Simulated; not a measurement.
**1T-CoCl2 monolayer in a perpendicular field**

The cell holds 3 atoms: 2 Cl and 1 Co. Its edges and angles: a = 3.391 Å, b = 3.391 Å, c = 20.539 Å, α = 90.0°, β = 90.0°, γ = 120.0°. Vacuum lies along c.

```yaml
method: plane-wave DFT, PBE-D3(BJ), built-in PAW (and 1 further level or step)
program: unnamed code
settings_of_one_run: cutoff 420 eV, 18×18×1 k-mesh, smearing width 0.02585 eV, collinear spin, 1 layers, stack 1T-CoCl2 monolayer, starting moments 0.03 0.9 0.03 μB
cost: 4 runs, 2.9 min in all on 2 threads of Arm Neoverse V1, shared host (the runs of this entry)
notes: The run is spin-polarised, with a total moment of 3.00 μB a cell (absolute 3.03). The program’s warnings: xc potential rough in thin density. Semilocal functionals give gaps that are too small, and excitons are not included.
gap_without_field: 0.162 eV
ionisation_energy_upper_face: 5.99 eV
electron_affinity_upper_face: 5.83 eV
equivalent_conductor_thickness_atoms_held: 4.02 Å
```

The induced dipole equals that of a perfect conductor 4.02 Å thick, while the outer atoms lie 2.54 Å apart; an out-of-plane ε follows only once a thickness t is chosen, by 1 − 1/ε = 4.02 Å / t. The gap stays within 0.01 eV of 0.16 eV over the fields run, up to 0.1 V/Å in size.

[Logs are printed without paths, hosts, clocks, repeated set-up lines and the standing remarks that a program may print on its own settings, such as how far it seeks lower states.]

[Hosts, paths, dates, database ids (printed as entryN), source tags and the programs' standing remarks are cut or masked in the printed files.]

[Maps of the electrostatic potential energy from the program leave out the sawtooth potential of an applied field or a dipole correction, so their vacuum need not be flat; planar profiles and work functions include it.]
